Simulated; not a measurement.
# Phonons of ScPdPt in the AlB2 type, part 2 of 3

The plan: relax ScPdPt in the AlB2 type, check its phonons, and, if the lattice is stable, compute its Eliashberg function and ρ(T).

DFT PBE, scalar-relativistic, plane waves, PAW; PAW set soft_1.

So far. Step 2 (Rough relaxation): The largest force is now zero by symmetry and the largest stress component 0.19 GPa. Step 3 (Relaxation): The largest force is now zero by symmetry and the largest stress component 0.0065 GPa. The relaxed cell has a = 4.531, c = 2.962 Å (conventional setting).

The structure was built from a prototype and need not be the compound's stable phase.

## (4) Relaxing tightly for phonons

No force is left; the cell is relaxed once more with another smearing and tight thresholds.

Contents of input.yaml:

```yaml
crystal:
  lattice:
    - [4.531250669, -3.3363e-06, 0.0]
    - [-2.2656224452, 3.9241798584, 0.0]
    - [0.0, 0.0, 2.9622977579]
  atoms:
    - { symbol: Sc, position: [0.0, 0.0, 0.0] }
    - { symbol: Pd, position: [0.3333333333, 0.6666666667, 0.5] }
    - { symbol: Pt, position: [0.6666666667, 0.3333333333, 0.5] }
kpoints:
  mp_grid: { grid: [9, 9, 10] }
hamiltonian:
  xc: pbe
  pseudopotentials: { kind: paw, paw: { folder: soft_1 } }
scf:
  occupations: { method: methfessel_paxton, width: 0.2 }
output:
  forces: true
  stress: true
  eigenvalues: true
relax:
  adjacent_minimum: "off"
  f_tol: 0.001
  max_steps: 60
  cell: { stress_tol: 0.01 }
```

The run is started by

```sh
> dft run input.yaml --threads 4 --pin off --max-ram 12288MiB --backend cpu --events-out ev --progress --plain --runs-dir out
```

Numbers of over 12 decimals in the logs are rounded to 6 here.

The program printed:

```text
[the first part of the log is left out]
  E_vxc        = -553.175262  (∫ρ·V_xc dr)
  E_paw        = -14285.778772  (= ΣΔE_a)
  E_vpaw       = -918.488151  (= ΣTr[D̂ρ^β])
  E_aug_tail   = 0.001403  (compensation charges beyond the density's cutoff)
  E_ewald      = -5981.734396
  E_smearing   = 0.005927  (= −TS)
  E_closure    = 0.000000  (closes the sum)
  Σ components = -21635.603543   (vs F -21635.603543, Δ=0.00e0)
[...]
--- Stress (GPa, compression-positive) ---
       -0.000076       0.000000       0.000000
        0.000000      -0.000076      -0.000000
       -0.000000      -0.000000       0.000228
  P = ⅓ Tr σ = 0.0000 GPa (0.000 kbar)
--- Band table (eV; the first three rows and the last of 72) ---
[...]
--- Relaxed structure (3 steps of the walk, 2 accepted, 1 SCFs on fresh bases) ---
[...]
cell:  # Å, volume = 52.6666 Å³
    - [4.530948, -3.3360653734240626e-6, 0]
    - [-2.265471, 3.923918, 0]
    - [0, 0, 2.962282]
  atoms:
    - { symbol: Sc, position: [0, 0, 0] }
    - { symbol: Pd, position: [0.333333, 0.666667, 0.5] }
    - { symbol: Pt, position: [0.666667, 0.333333, 0.5] }
```

Elapsed: 9.8 s, on 4 threads of Arm Neoverse V2, shared host; peak memory 0.48 GiB; 37 s of CPU time.

Little changed from the start: no atom moved by 0.005 Å and no cell edge by 0.1 %.

Numbers from this step:

| Item | Value |
| --- | --- |
| pressure | 2.50e-5 GPa |

The largest force is now zero by symmetry and the largest stress component 2.3e-4 GPa, small enough for phonons.

## (5) Phonons: q 2×2×2, k 4×4×6

Couplings are defined for a stable lattice alone, so phonons come first.

Contents of input.yaml:

```yaml
crystal:
  lattice:
    - [4.5309481233, -3.3361e-06, 0.0]
    - [-2.2654711725, 3.923917846, 0.0]
    - [0.0, 0.0, 2.9622823746]
  atoms:
    - { symbol: Sc, position: [0.0, 0.0, 0.0] }
    - { symbol: Pd, position: [0.3333333333, 0.6666666667, 0.5] }
    - { symbol: Pt, position: [0.6666666667, 0.3333333333, 0.5] }
kpoints:
  mp_grid: { grid: [4, 4, 6] }
hamiltonian:
  xc: pbe
  pseudopotentials: { kind: paw, paw: { folder: soft_1 } }
scf:
  occupations: { method: methfessel_paxton, width: 0.2 }
output:
  eigenvalues: true
phonons:
  method: dfpt
  qmesh: [2, 2, 2]
  temperatures: { t_max: 1000, t_step: 50 }
  qpath:
    path:
      - [[0.0, 0.0, 0.0], [0.5, 0.0, 0.0], [0.33333333, 0.33333333, 0.0], [0.0, 0.0, 0.0], [0.0, 0.0, 0.5], [0.5, 0.0, 0.5], [0.33333333, 0.33333333, 0.5], [0.0, 0.0, 0.5]]
      - [[0.5, 0.0, 0.5], [0.5, 0.0, 0.0]]
      - [[0.33333333, 0.33333333, 0.5], [0.33333333, 0.33333333, 0.0]]
    npoints: 10
```

The program printed:

```text
[...]
Crystal: 3 atoms, lattice volume = 52.667 Å³
Basis set: ecut = 420 eV, 999 PW (Γ), exchange–correlation on 64×64×40 points (8 copies of the dense FFT grid, shifted against one another)
Bands: 29, of which v1, the nominal top of the filled ones, is band 24 counted from 1 (23 counted from 0)
Symmetry: 12 space group operations
k-points: 16 of 96 (time reversal used)
[...]
SCF iter   1: F=—  HF=-21652.871406 eV  |F-HF|=—  |Δ(HF+E_count)|=         —  Δρ=5.25e-1  dr2=2.98e2  ethr=3.10e-3  ⟨swp⟩=3.8  Hψ=1460  notcnv=0
[...]
SCF iter  13: F=-21635.637626 eV  HF=-21635.637626 eV  |F-HF|=1.09e-11  |Δ(HF+E_count)|=  3.64e-12  S|Δr|=    0.00e0  Δρ=7.11e-8  dr2=4.48e-12  ethr=1.00e-12  ⟨swp⟩=6.3  Hψ=1936  notcnv=0
SCF 1 converged in 13 iterations: F = -21635.637626 eV  dr2 = 4.48e-12
[...]
phonons: the bands overlap, so this run is a metal and interpolates without the dipole-dipole term. If the crystal is really an insulator or semiconductor, its LO-TO splitting is missing
NSCF: frozen V_eff on 16 k-points
[...]
DFPT response loops at q = (0, 0, 0) (fractional): preconditioner auto → Kerker (q_TF=auto, 2.677 Å⁻¹) (partly filled bands, converged f_vac=0.000); β = 1.00, the filter's whole step (`scf.mixing.beta` (0.50) is not read by the response loops under this deck's `scf.mixing.preconditioner`; to damp them name `kerker` or `kerker_dos`, under which they read `scf.mixing.beta`, and type it under 1.00, their step now; both keys bind the ground state too); Broyden in place of MSR1
[...]
SCF converged after 13 iterations
Stability not checked: this state was not tested for a lower state beside it, because cold or Methfessel-Paxton smearing, or corrected tetrahedra, fill the levels in a way that the test cannot read (fill_not_monotonic; see scf.lower_state_search)
Free energy (F): -21635.637626 eV
[...]
Internal energy: -21635.627741 eV  (E = F + TS)
E sigma→0 (E₀):  -21635.635155 eV
Entropy (-TS):   -0.009885 eV (-3.295 meV/atom)
Fermi energy:    16.497743 eV
[...]
--- Band table (eV; the first three rows and the last of 16) ---
  k-point 0: bands = [... 20 lower, 14.1818, 15.3097, 15.3097, 16.7232, 16.8511, 16.8511, 19.7032, 19.7032, ... 1 higher]
  k-point 1: bands = [... 20 lower, 14.0019, 15.0422, 15.0422, 17.3157, 17.6907, 17.6907, 19.3996, 19.3996, ... 1 higher]
  k-point 2: bands = [... 20 lower, 14.5662, 14.5662, 15.5627, 18.3593, 18.8944, 18.8944, 19.0571, 19.0571, ... 1 higher]
  k-point 15: bands = [... 20 lower, 14.8123, 16.3205, 16.9485, 17.2438, 17.3352, 17.8518, 18.2629, 19.7448, ... 1 higher]
--- Phonons (Γ-DFPT): 6 representative perturbations + reference (Σ response iterations 20) ---
  ASR residual: 6.001e-5 → 0.000e0 eV/Å²; symmetrization residual: 7.957e-6 eV/Å²
  ASR residual per site (eV/Å²): 3.85e-5 2.94e-5 6.00e-5
  Γ frequencies (cm⁻¹): -50.01 0.00 0.00 0.00 124.01 124.01 136.42 195.84 195.84
--- Phonons (arbitrary-q DFPT): 4 irreducible q on the 2×2×2 mesh ---
  q = [0.0000, 0.0000, 0.0000] (star 1, of the zone-centre solve; hermiticity 1.55e-6, symmetrization 7.19e-8): -50.01 -0.00 -0.00 0.00 124.01 124.01 136.42 195.84 195.84
  q = [0.0000, 0.0000, -0.5000] (star 1, 6 solved perturbations in 168 linear systems a pass and spin channel, the states on 40 of 96 k-point pairs; hermiticity 5.49e-7, symmetrization 7.03e-8): -28.21 59.34 59.34 61.42 61.42 116.53 199.33 199.33 307.88
[...]
sum rule: each row above includes the acoustic sum rule's correction from the zone centre's row sums; it moved no ω² by more than (0.48 cm⁻¹)²
  mesh force constants: q→R imaginary residual 1.87e-17; ASR residual 6.001e-5 → 0.000e0 eV/Å²; symmetrization residual 1.066e-14 eV/Å²
  interpolated dispersion: 93 rows × 9 modes
  density of states and harmonic sums: on the 16×16×22 q-mesh, interpolated from the force constants of a 2×2×2 supercell (no non-analytic term)
  largest difference from the sums on the solved wave vectors: F 1.71e-1 eV, S 2.17e-4 and C_V 4.64e-5 eV/K
  zero-point energy: 0.058888 eV/cell   skipped modes (ω ≤ 0): 442, of them read as no rigid motion or as one in doubt: 439 (1.213e0 modes/cell left out, lowest -78.37 cm⁻¹)   left out of the sums: 1.35e-1 of the cell's modes: C_V's classical limit lies that fraction below 3 k_B per atom; for a crystal, a wire or a layer, F and S can be off by more, and a phonons.interpolated_qmesh denser along its periods is the remedy for the sampling
```

Wall time 41 s (4 threads); peak memory 0.57 GiB.

The column dr2 measures how far the density is from self-consistency, as an energy; F and HF (Harris–Foulkes) agree once it is small.

This step gave:

| Property | Result |
| --- | --- |
| share of imaginary modes in the plain interpolation between solved wavevectors | 0.1339 |
| highest frequency, solved or plainly interpolated | 307.9 cm⁻¹ |

Solved on the 2×2×2 mesh alone; all other wavevectors are interpolated. Phonon branches along the path, in cm⁻¹:

```csv
point,branch 1,branch 2,branch 3,branch 4,branch 5,branch 6,branch 7,branch 8,branch 9
Γ,-50,0,0,0,124,124,136,196,196
halfway,-43,-11,9,62,102,121,137,182,198
M,-37,-16,24,72,78,137,140,157,198
halfway,-44,-29,21,82,85,136,137,159,195
K,-56,-8,-4,86,92,134,136,159,192
halfway,-40,-24,10,72,97,121,137,178,197
Γ,-50,0,0,0,124,124,136,196,196
halfway,-40,32,32,87,102,102,198,198,236
A,-28,59,59,61,61,116,199,199,308
halfway,-43,49,55,71,75,122,184,201,305
L,-78,37,80,84,96,121,162,202,302
halfway,-69,-20,50,97,111,121,159,200,302
H,-44,-40,-36,102,122,125,153,198,302
halfway,-45,39,45,80,84,122,180,200,304
A,-28,59,59,61,61,116,199,199,308
jump to L,-78,37,80,84,96,121,162,202,302
halfway,-14,24,56,79,86,120,157,200,236
M,-37,-16,24,72,78,137,140,157,198
jump to H,-44,-40,-36,102,122,125,153,198,302
halfway,-48,27,27,92,100,127,155,191,237
K,-56,-8,-4,86,92,134,136,159,192
```

The phonon branches as a text plot (rows in cm⁻¹):

```
    300 |                      *******************
    284 |                     *                   **      **
    268 |
    252 |                                           *       *
    235 |                    *                       *
    219 |                                                    *
    203 |********   ****************************************  *
    187 |***     ***  ***  *       *          **      *     ** **
    171 |   **      **              ***     **         *      *
    155 |     ******      *            *****      ***************
    139 |*****************                             ***     **
    123 |****       ********    ***********************   *****
    107 |  *          *     ****        *****             ***
     91 |   **  ******       **      ****  ***    ****     ******
     75 |   *****    *      *  **  *****      **  ********
     58 |  *          *    *    *****   *      ***  **
     42 | *               *   **   *****    ***   *
     26 |    ****      *   ***           * * * *   *******  ****
     10 |****    * **** * *             *             *     *  **
     -6 |****     *    ***        *         *          *   *
    -22 |    ***** * **         ** *       *  * **   * *****
    -38 |  ******   ***    *****         **         *   *****
    -54 |**      ***   ****         *    * ***     *         ****
    -70 |                            ****         *
         Γ    M   K      Γ       A     L  H     A|L     M|H     K
```

Lowest modes at the softest wavevector of the mesh. The modes at q = (0.500, 0.000, 0.500) (shares of kinetic energy by element, %) (negative means imaginary):

```csv
mode,frequency (cm⁻¹),Sc %,Pd %,Pt %
1,-78.4,77,12,11
2,37.2,0,38,62
3,80.1,100,0,0
4,83.5,2,24,75
5,96.3,0,32,68
6,120.7,21,64,15
```

Displacements in mode 1 (-78.4 cm⁻¹), the largest set to 1, in the home cell:
```
Sc1 1.00 0.58 0.00
Pd2 0.00 0.00 0.30
Pt3 0.00 0.00 0.21
```

Displacements in mode 3 (80.1 cm⁻¹), the largest set to 1, in the home cell:
```
Sc1 -0.58  1.00  0.00
Pd2  0.00  0.00  0.00
Pt3  0.00  0.00  0.00
```

Among the solved wavevectors the lowest mode, translations apart, is -78.4 cm⁻¹, imaginary.

## (6) Phonons by linear response: q 3×3×2, k 6×6×8

An imaginary mode on so few k-points may come from the sampling, so the phonons are repeated with another q and k mesh.

Changes to input.yaml since step 5:

```diff
@@ -10,3 +10,3 @@
 kpoints:
-  mp_grid: { grid: [4, 4, 6] }
+  mp_grid: { grid: [6, 6, 8] }
 hamiltonian:
@@ -20,3 +20,3 @@
   method: dfpt
-  qmesh: [2, 2, 2]
+  qmesh: [3, 3, 2]
   temperatures: { t_max: 1000, t_step: 50 }
```

The program printed:

```text
[...]
Crystal: 3 atoms, lattice volume = 52.667 Å³
Basis set: ecut = 420 eV, 999 PW (Γ), exchange–correlation on 64×64×40 points (8 copies of the dense FFT grid, shifted against one another)
Bands: 29, of which v1, the nominal top of the filled ones, is band 24 counted from 1 (23 counted from 0)
Symmetry: 12 space group operations
k-points: 35 of 288 (time reversal used)
[...]
SCF iter   1: F=—  HF=-21652.848096 eV  |F-HF|=—  |Δ(HF+E_count)|=         —  Δρ=5.26e-1  dr2=2.99e2  ethr=3.10e-3  ⟨swp⟩=3.9  Hψ=3189  notcnv=0
[...]
SCF iter  14: F=-21635.602501 eV  HF=-21635.602501 eV  |F-HF|=0.00e0  |Δ(HF+E_count)|=  3.64e-12  S|Δr|=    0.00e0  Δρ=3.57e-8  dr2=1.02e-12  ethr=1.00e-12  ⟨swp⟩=5.7  Hψ=3676  notcnv=0
SCF 1 converged in 14 iterations: F = -21635.602501 eV  dr2 = 1.02e-12
[...]
SCF converged after 14 iterations
[...]
Free energy (F): -21635.602501 eV
[...]
Internal energy: -21635.598341 eV  (E = F + TS)
E sigma→0 (E₀):  -21635.601461 eV
Entropy (-TS):   -0.004161 eV (-1.387 meV/atom)
Fermi energy:    16.553546 eV
Step filling:    the computed levels leave a gap of 0.0319 eV = 0.2 smearing widths at the electron count; against every level under it full and every level over it empty, smearing changes F+E_penalty+E_count by -1.741 meV and its σ→0 estimate by -0.701 meV
[...]
--- Band table (eV; the first three rows and the last of 35) ---
  k-point 0: bands = [... 20 lower, 14.2105, 15.3391, 15.3391, 16.7184, 16.8535, 16.8535, 19.7008, 19.7008, ... 1 higher]
  k-point 1: bands = [... 20 lower, 13.8990, 15.1776, 15.1776, 17.0611, 17.3814, 17.3814, 19.5129, 19.5129, ... 1 higher]
  k-point 2: bands = [... 20 lower, 14.7587, 14.8249, 14.8249, 17.9198, 18.3587, 18.3587, 19.1741, 19.1741, ... 1 higher]
  k-point 34: bands = [... 20 lower, 14.9765, 16.4311, 17.0736, 17.3176, 17.3606, 17.5217, 18.2716, 20.0408, ... 1 higher]
[...]
ASR residual: 2.264e-5 → 0.000e0 eV/Å²; symmetrization residual: 1.058e-5 eV/Å²
  ASR residual per site (eV/Å²): 1.39e-5 7.19e-6 2.26e-5
  Γ frequencies (cm⁻¹): -57.76 0.00 0.00 0.00 115.39 115.39 139.28 185.10 185.10
--- Phonons (arbitrary-q DFPT): 6 irreducible q on the 3×3×2 mesh ---
[...]
interpolated dispersion: 93 rows × 9 modes
[...]
```

Wall time 3.1 min (4 threads); peak memory 0.99 GiB; 12 min of CPU time.

This step gave:

* share of imaginary modes in the plain interpolation between solved wavevectors: 0.1851
* highest frequency, solved or plainly interpolated: 303.3 cm⁻¹

Solved on the 3×3×2 mesh alone; all other wavevectors are interpolated. Phonon branches along the path, in cm⁻¹:

```csv
point,branch 1,branch 2,branch 3,branch 4,branch 5,branch 6,branch 7,branch 8,branch 9
Γ,-58,0,0,0,115,115,139,185,185
halfway,-45,-28,14,55,96,114,142,173,193
M,-35,-33,21,55,68,129,139,157,201
halfway,-60,-28,15,64,76,130,136,163,195
K,-70,-17,-12,62,85,132,133,169,188
halfway,-42,-41,13,63,91,116,141,174,191
Γ,-58,0,0,0,115,115,139,185,185
halfway,-37,30,30,87,93,93,186,186,232
A,23,50,50,57,57,117,187,187,300
halfway,-50,40,60,62,66,119,175,195,300
L,-84,25,79,80,83,119,160,203,302
halfway,-77,-40,38,100,105,121,160,200,302
H,-55,-53,-52,105,123,125,156,198,303
halfway,-51,18,39,72,82,120,174,195,300
A,23,50,50,57,57,117,187,187,300
jump to L,-84,25,79,80,83,119,160,203,302
halfway,-39,-18,57,74,76,112,157,202,235
M,-35,-33,21,55,68,129,139,157,201
jump to H,-55,-53,-52,105,123,125,156,198,303
halfway,-62,-37,-22,92,96,129,162,193,234
K,-70,-17,-12,62,85,132,133,169,188
```

The phonon branches as a text plot (rows in cm⁻¹):

```
    295 |                      ********************       *
    279 |                     *                    *       *
    263 |                                           *       *
    247 |
    231 |                    *                       *
    214 |                   *                                *
    198 |  ******* ***             *************  ************
    182 |***      *   **************          ****    *       ***
    166 |   ** *******    *         ****** ***    ***  **  ******
    150 |     *                           *          ******    *
    134 |*****************                              *********
    117 |****       *******    *************************  **
    101 | **          *    ** *         *****             ***
     85 |   *    *****       *        **     *    ***        ****
     69 |    *********      * ***  *** *      **   *******     **
     53 |  *****      *    *    ****    *      ***   * ***
     37 | *            *  *  ***  * **       ***      *
     21 |*  *****    ** * ***  ****   **    *   ****   ***
      4 |***     * **  ***                     *      *       *
    -12 |**       *    **     *                     ** *     * **
    -28 |  ******* ** *            *    ** * *        ****  ****
    -44 |  **  *     **    ***           **** *      *    ***
    -60 |**     ** **  ****         *     ****     **     *****
    -76 |         *                  *****        *            **
         Γ    M   K      Γ       A     L  H     A|L     M|H     K
```

Lowest modes at the softest wavevector of the mesh. The modes at q = (-0.333, -0.333, 0.000) (shares of kinetic energy by element, %) (negative means imaginary):

```csv
mode,frequency (cm⁻¹),Sc %,Pd %,Pt %
1,-70.2,0,40,60
2,-16.8,0,100,0
3,-12.5,0,0,100
4,62.5,69,0,31
5,84.9,77,23,0
6,131.5,31,0,69
```

Displacements in mode 1 (-70.2 cm⁻¹), the largest set to 1, in the home cell (x, y, z of the real part, then of the imaginary part):
```
Sc1  0.00  0.00  0.00  0.00  0.00  0.00
Pd2  0.97  0.26  0.00 -0.26  0.97  0.00
Pt3  0.23 -0.87  0.00 -0.87 -0.23  0.00
```

Displacements in mode 4 (62.5 cm⁻¹), the largest set to 1, in the home cell (x, y, z of the real part, then of the imaginary part):
```
Sc1  0.85  0.53  0.00  0.53 -0.85  0.00
Pd2  0.00  0.00  0.00  0.00  0.00  0.00
Pt3  0.28  0.15  0.00 -0.15  0.28  0.00
```

The modes has structure finer than the step of the table below, so its rows give means over 10 cm⁻¹, whole bins alone (the curve runs from -93.4 to 322 cm⁻¹). Peaks (cm⁻¹: height): Pd -30.8: 0.0139, 60.6: 0.0121, 118.0: 0.0212, 162.3: 0.0349, 196.3: 0.0468; Pt -33.4: 0.0158, 21.4: 0.0176, 60.6: 0.0228, 118.0: 0.0129, 165.0: 0.0119, 196.3: 0.0280; Sc 81.4: 0.035, 112.8: 0.0214, 214.5: 0.0129, 240.6: 0.0135, 264.1: 0.0129, 282.4: 0.0126, 295.4: 0.0157.

Phonopy on the run's constants, 15x15x19 mesh, Gaussian sigma 3.0 cm⁻¹. The modes by wavenumber; means over each step; values in 1/cm⁻¹/cell:

```csv
wavenumber (cm⁻¹),Pd,Pt,Sc
-80,4.1e-4,3.7e-4,0.00264
-70,0.00192,0.00230,0.00582
-60,0.00533,0.00691,0.00658
-50,0.00948,0.0117,0.00559
-40,0.0121,0.0145,0.00542
-30,0.0135,0.0150,0.00519
-20,0.0106,0.0109,0.00421
-10,0.00485,0.00591,0.00214
0,0.00190,0.00298,6.3e-4
10,0.00507,0.00879,0.00214
20,0.00960,0.0157,0.00505
30,0.00750,0.0120,0.00463
40,0.00709,0.0123,0.00615
50,0.00779,0.0142,0.00694
60,0.0109,0.0208,0.00869
70,0.00920,0.0160,0.0177
80,0.00996,0.0153,0.0314
90,0.00639,0.0125,0.0199
100,0.00557,0.00985,0.0147
110,0.0118,0.00948,0.0194
120,0.0153,0.0114,0.0168
130,0.00123,0.00522,0.00689
140,3.2e-4,3.8e-4,0.00850
150,0.00236,8.8e-4,0.00633
160,0.0260,0.00877,0.00791
170,0.0255,0.0106,0.00510
180,0.0144,0.00778,0.00214
190,0.0317,0.0182,0.00805
200,0.0303,0.0182,0.00121
210,0.00149,8.7e-4,0.00497
220,1.6e-4,5.0e-5,0.00520
230,7.9e-6,1.1e-6,5.1e-4
240,1.4e-4,3.7e-5,0.00875
250,1.8e-5,3.4e-6,0.00114
260,7.9e-5,1.8e-5,0.00713
270,3.5e-5,8.0e-6,0.00350
280,7.2e-5,1.7e-5,0.00873
290,6.3e-5,1.5e-5,0.00857
300,8.1e-5,1.8e-5,0.0127
310,5.8e-6,4.5e-7,9.9e-4
```

No LO-TO term; unit eigenvectors of the mass-weighted matrix. The modes at Γ (shares of kinetic energy by element, %) (negative means imaginary):

```csv
mode,frequency (cm⁻¹),symmetry,Sc %,Pd %,Pt %
1,-57.8,A2'',0,62,37
2,0.0,unnamed,13,31,56
3,0.0,unnamed,13,31,56
4,0.0,unnamed,13,31,56
5,115.4,E',87,3,10
6,115.4,E',87,3,10
7,139.3,A2'',87,7,6
8,185.1,E',0,66,33
9,185.1,E',0,66,33
```

Displacements in mode 1 (-57.8 cm⁻¹), the largest set to 1:
```
Sc1  0.00  0.00  0.12
Pd2  0.00  0.00  1.00
Pt3  0.00  0.00 -0.57
```

Displacements in mode 8 (185.1 cm⁻¹), the largest set to 1:
```
Sc1 -0.10  0.08  0.00
Pd2  1.00 -0.76  0.00
Pt3 -0.52  0.40  0.00
```

Among the solved wavevectors the lowest mode, translations apart, is -70.2 cm⁻¹, imaginary.

(Part 2 of 3 ends here.)

[Logs are printed without paths, hosts, clocks, repeated set-up lines and the standing remarks that a program may print on its own settings, such as how far it seeks lower states.]

[Hosts, paths, dates, database ids (printed as entryN), source tags and the programs' standing remarks are cut or masked in the printed files.]
